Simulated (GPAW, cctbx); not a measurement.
## Bonding in ZnGeAs2 as X-rays see it

Question: by how much does bonding change the X-ray structure factors of ZnGeAs2, how firmly does DFT give the change, and what does a routine refinement make of it?

The structure was built from the chalcopyrite structure type, with a starting volume within about 10 % of a database entry's, and then relaxed; it need not be the stable form. All numbers below are calculated.

### 1. Find the equilibrium geometry

The density hangs on the geometry, so cell and atoms are relaxed first, with the symmetry held. The cutoff is set higher than for the density because stress converges slowly with plane waves.

Settings: GPAW 26.7.0, PBE, 570 eV, 3×3×3 k-points, Fermi–Dirac width 0.05 eV, BFGS to 0.03 eV/Å.

```text
cell
1.0
     5.462291689    0.000000000    0.000000000
     0.000000000    5.462291689    0.000000000
    -2.731145844   -2.731145844    5.380357313
As Zn Ge
4 2 2
Direct
0.625000000 0.130000000 0.750000000
0.125000000 0.620000000 0.750000000
0.380000000 0.375000000 0.250000000
0.870000000 0.875000000 0.250000000
0.000000000 0.000000000 0.000000000
0.250000000 0.750000000 0.500000000
0.500000000 0.500000000 0.000000000
0.750000000 0.250000000 0.500000000
```

```console
$ OMP_NUM_THREADS=1 mpirun -n 4 gpaw python run.py > gpaw.log
```

```text
BFGS:    0      -30.260102        1.784891
BFGS:    1      -30.407905        1.644158
BFGS:    2      -30.991402        0.926425
BFGS:    3      -31.208766        0.551278
...
BFGS:    6      -31.316163        0.251115
BFGS:    7      -31.328397        0.049368
BFGS:    8      -31.329562        0.014918
cell  5.7655 5.7655 6.9909  114.35 114.35 90.00
volume 188.779 A^3, largest force 0.002 eV/A, largest stress 0.10 GPa
```

The cell moved far, while the k-mesh and basis were chosen for the start, so the final shape may be somewhat biased.

After 8 steps the volume has changed by +17.6 % and the energy by -1.069 eV; the largest stress left is 0.10 GPa. It took 91 s on 4 cores of Arm Neoverse V1 (shared host), peak memory 1.1 GiB.

Relaxed structure: I-42d (no. 122), a = 5.7655 Å, b = 5.7655 Å, c = 11.3583 Å, α = 90.00°, β = 90.00°, γ = 90.00°.

| atom | mult. | x | y | z |
| --- | --- | --- | --- | --- |
| As1 | 8 | 0.7498 | 1/4 | 1/8 |
| Ge1 | 4 | 1/2 | 0 | 1/4 |
| Zn1 | 4 | 0 | 1/2 | 1/4 |

### 2. The all-electron density

X-rays see the whole electron density, so the PAW density is rebuilt with its core regions. Subtracting spherical free atoms from the same code cancels the cores and leaves the deformation density Δρ, the part due to bonding.

Settings: PBE, 450 eV, 4×4×4 k-points, Fermi–Dirac width 0.05 eV; primitive cell of 8 atoms.

```console
$ OMP_NUM_THREADS=1 mpirun -n 4 gpaw python run.py > gpaw.log
```

```text
|iter:   1|       0s |  -31.834749 | +0.32 |       |
|iter:   2|       2s |  -31.741627 | -1.98 | -1.11 |
|iter:   3|       3s |  -31.396382 | -1.79 | -1.15 |
...
|iter:   7|      10s |  -31.369300c| -4.94 | -3.34 |
|iter:   8|      12s |  -31.369306c| -5.45 | -3.84 |
|iter:   9|      14s |  -31.369306c| -7.56c| -4.78c|
```

```text
gpts.py:43: UserWarning: Initial realspace grid (30,30,35) inconsistent with symmetries.
gpts.py:43: UserWarning: Initial realspace grid (30,30,35) inconsistent with symmetries.
gpts.py:43: UserWarning: Initial realspace grid (30,30,35) inconsistent with symmetries.
gpts.py:43: UserWarning: Initial realspace grid (30,30,35) inconsistent with symmetries.
gpts.py:70: UserWarning: Using symmetrized grid: (35,35,35).
gpts.py:70: UserWarning: Using symmetrized grid: (35,35,35).
gpts.py:70: UserWarning: Using symmetrized grid: (35,35,35).
gpts.py:70: UserWarning: Using symmetrized grid: (35,35,35).
grid (70, 70, 70)  electrons 256.000  moved by bonding 1.765 e
deformation density beyond 0.5 A of the nuclei: max 0.133, min -0.075 e/A^3
atom        x       y       z   Voronoi charge  moment
As1    0.8748  0.3750  0.2500     -0.122       0.00
As2    0.3752  0.8750  0.2500     -0.122       0.00
As3    0.1250  0.1252  0.7500     -0.122       0.00
As4    0.6250  0.6248  0.7500     -0.122       0.00
Ge5    0.7500  0.2500  0.5000      0.085       0.00
Ge6    0.5000  0.5000  0.0000      0.085       0.00
Zn7    0.2500  0.7500  0.5000      0.158       0.00
Zn8    0.0000  0.0000  0.0000      0.159       0.00
mean inner potential of superposed free atoms 14.131 V
total magnetic moment 0.000 muB
```

Deformation density in a plane through the shortest contact of the As atom at the origin, in 0.01 e/Å³ (clipped at ±99); x from -1.6 to 4.1 Å, y from 2.4 down to -2.4 Å:

```text
  3   .   .   .  -5  -4  -2  -1  -1  -1  -1  -1  -1  -1  -1  -1
  2  -4   .  -4  -4  -2  -2  -1  -1  -1  -1  -1  -1  -1  -1  -1
  0  -3  -1   4   5   2   0  -1  -1  -2  -2  -1  -1  -1  -1  -1
 -1   1   7  13  11   4   1   0  -1  -2  -3  -3  -1  -1  -1  -1
 -1   0   4   7   3  -2  -1   3   2  -2  -5  -5  -3  -1  -1  -1
 -2  -2  -3  -5   .  -5  -1   8   8  -1  -3   .  -5  -4  -2  -2
 -2  -3  -4  -2   .   .  -1  11  11  -1   .   .  -2  -6  -4  -2
 -1  -1  -1  -1   .  -3  -2   7   7  -2  -4   .  -4  -3  -2  -2
 -1   0   1   2  -1  -4  -3   1   1  -1  -1   3   6   5   1   0
 -1   0   0   1  -1  -2  -2  -1  -1   0   4  11  13   8   3   1
 -1  -1   0   0  -1  -1  -2  -1  -1   0   3   6   5   0   0   3
 -1  -1  -1  -1  -1  -1  -1  -1  -1  -1  -1  -2  -4   .  -2   7
 -1  -1  -1  -1  -1  -1  -1  -1  -1  -1  -1  -3   .   .   .   9
```

Atoms in or within 0.15 Å of the plane: As (0.0, 0.0), As (3.3, -2.4), Ge (2.5, 0.0), Ge (-0.8, 2.4) Å. Dots mark points within about 0.45 Å of a nucleus; large values next to them are atomic features.

As gains most (-0.12 e) and Zn loses most (+0.16 e), as electronegativity suggests. Such charges fall far short of formal ones, since overlapping free atoms already put density on their neighbours. Along the shortest contact from the As atom at the map's origin, As–Ge at 2.48 Å, Δρ is +0.13 e/Å³ at the midpoint: a bond charge, the mark of covalency. At the midpoints of other shortest contacts it is +0.10 (As–Zn, 2.48 Å) e/Å³. Point values carry grid noise of about 0.01 e/Å³. The run needed 9 iterations, 23 s.

### 3. From the density to structure factors

The Fourier components of Δρ, added to those of the free atoms, give the static X-ray structure factors; the Mott–Bethe relation turns them into the Fourier components V of the potential that fast electrons feel.

```text
static structure factors of the conventional cell: F in electrons, V (Mott-Bethe) in volts
   h  k  l      d  |F| table  |F| free   |F| DFT   change   |V| free  |V| DFT  change %
   1  0  1  5.1411     4.743     4.685     4.811    0.126     0.360    0.319    -11.3
   1  1  2  3.3118   311.373   311.538   312.470    0.932     6.750    6.624     -1.9
   1  0  3  3.1647     3.692     3.813     3.850    0.037     0.206    0.202     -2.2
   2  0  0  2.8828    11.146    11.391    12.166    0.774     0.465    0.387    -16.8
   0  0  4  2.8396    11.064    11.328    12.024    0.696     0.457    0.389    -14.9
   2  0  2  2.5705     0.000     0.000     0.080    0.080     0.000    0.006        -
   2  1  1  2.5144     3.510     3.720     4.025    0.305     0.138    0.115    -16.4
   2  1  3  2.1311     3.782     4.008     4.212    0.204     0.100    0.089    -10.5
   1  0  5  2.1135     3.557     3.782     4.148    0.366     0.094    0.074    -21.2
   2  2  0  2.0384   382.919   382.059   381.200   -0.859     6.555    6.598      0.7
   2  0  4  2.0230   381.877   380.994   380.152   -0.842     6.509    6.550      0.6
   3  0  1  1.8949     3.472     3.680     3.853    0.173     0.067    0.059    -11.3
   3  1  0  1.8232     0.000     0.000     0.046    0.046     0.000    0.002        -
   3  1  2  1.7359   254.470   253.588   252.500   -1.088     3.974    4.014      1.0
```

The largest X-ray change among the ordinary reflections is -1.09 e on 312, 0.4 % of |F|. For electrons V goes as (Z − F)/g², so a change of F counts against Z − F, which is small at low angle and wherever the atoms' terms cancel: |V| of 200 moves by -16.8 % (0.47 to 0.39 V) against +6.8 % in |F|. 202 vanishes for spherical atoms and reaches 0.08 e through aspherical density alone. The last three rows still change by up to 1.09 e; the table stops while the angles are still low. The tabulated Hartree–Fock atoms differ from the free DFT atoms by up to 0.88 e, so the choice of reference atom matters too.

### 4. How cheap can the run be?

Cutoff and k-mesh: one is changed at a time, to find what the result needs.

| run | ΔF 112 (e) | ΔF 220 (e) | ΔF 204 (e) | q(As) (e) | moved (e) | time |
| --- | --- | --- | --- | --- | --- | --- |
| 450 eV 4×4×4 | +0.932 | -0.859 | -0.842 | -0.122 | 1.765 | 23 s |
| 250 eV 4×4×4 | +0.919 | -0.886 | -0.862 | -0.118 | 1.794 | 13 s |
| 350 eV 4×4×4 | +0.930 | -0.869 | -0.844 | -0.129 | 1.769 | 15 s |
| 750 eV 4×4×4 | +0.927 | -0.860 | -0.845 | -0.134 | 1.764 | 47 s |
| 450 eV 2×2×2 | +0.983 | -0.921 | -0.804 | -0.124 | 1.789 | 13 s |
| 450 eV 3×3×3 | +0.943 | -0.870 | -0.838 | -0.122 | 1.772 | 14 s |

Within 0.02 e of the base on all three: 450 eV 3×3×3, 350 eV 4×4×4 and 750 eV 4×4×4. The largest error, 0.062 e, comes with 450 eV 2×2×2. Times are from shared hosts.

### 5. What a spherical-atom refinement makes of it

Routine crystallography fits spherical atoms. To see the bias, intensities are simulated from tabulated atoms plus the DFT change ΔF, so that bonding alone can misfit (6070 reflections of the full sphere, merged to the counts below, to 0.5 Å, 1.5 % proportional noise plus counting noise, assumed isotropic U as listed, Δρ smeared by the mean U) and refined with cctbx over different ranges.

```
                    range  data      R1  GooF  U As1 (true 0.0044)  U Ge1 (true 0.0044)  U Zn1 (true 0.0045)  largest shift (Å)  Δρ max, min (e/Å³)
                 all data   798  0.0073  0.97               0.0044               0.0044               0.0045             0.0002         0.81, -0.80
 low resolution, d > 0.84   169  0.0061  1.02               0.0042               0.0042               0.0043             0.0002         0.21, -0.13
     high order, d < 0.75   563  0.0079  0.94               0.0044               0.0044               0.0045             0.0001         0.67, -0.62
occupancies free, d > 0.7   290  0.0065  1.00               0.0044               0.0043               0.0044             0.0002         0.37, -0.32
```

With all data GooF is 0.97, so at this noise the bonding hardly shows; the top residual peak lies 0.36 Å from As and 2.30 Å from Ge. No U is off by more than 3 s.u. at low resolution. With As1 held at 1 and the scale free, the other occupancies refine to Ge1 0.998(0.001) and Zn1 0.998(0.001), within three s.u. of full. Reflections that vanish for spherical atoms get no phase and drop out of the difference map, which therefore understates the bond peaks.

### 6. Answer

Bonding moves 1.76 e in the primitive cell of ZnGeAs2 and changes the ordinary structure factors of the conventional cell in the table above by at most 1.09 e (312, 0.4 %), and among reflections above 2 % of the strongest by up to 6.8 % (200); it gives 202, zero for spherical atoms, 0.08 e. The shortest bond, As–Ge, has Δρ = +0.13 e/Å³ at its midpoint, a covalent bond charge. Within 0.02 e of the base on all three: 450 eV 3×3×3, 350 eV 4×4×4 and 750 eV 4×4×4. The largest error, 0.062 e, comes with 450 eV 2×2×2. With all data GooF is 0.97, so at this noise the bonding hardly shows. Limits: static density, frozen cores, no spin–orbit coupling.

[Outputs are excerpts: Python notices, other lines and further rows are left out; steps that failed or that the build refused (PBEsol, TPSS) are not shown.]

[Logs are printed without paths, hosts, clocks, repeated set-up lines and the standing remarks that a program may print on its own settings, such as how far it seeks lower states.]
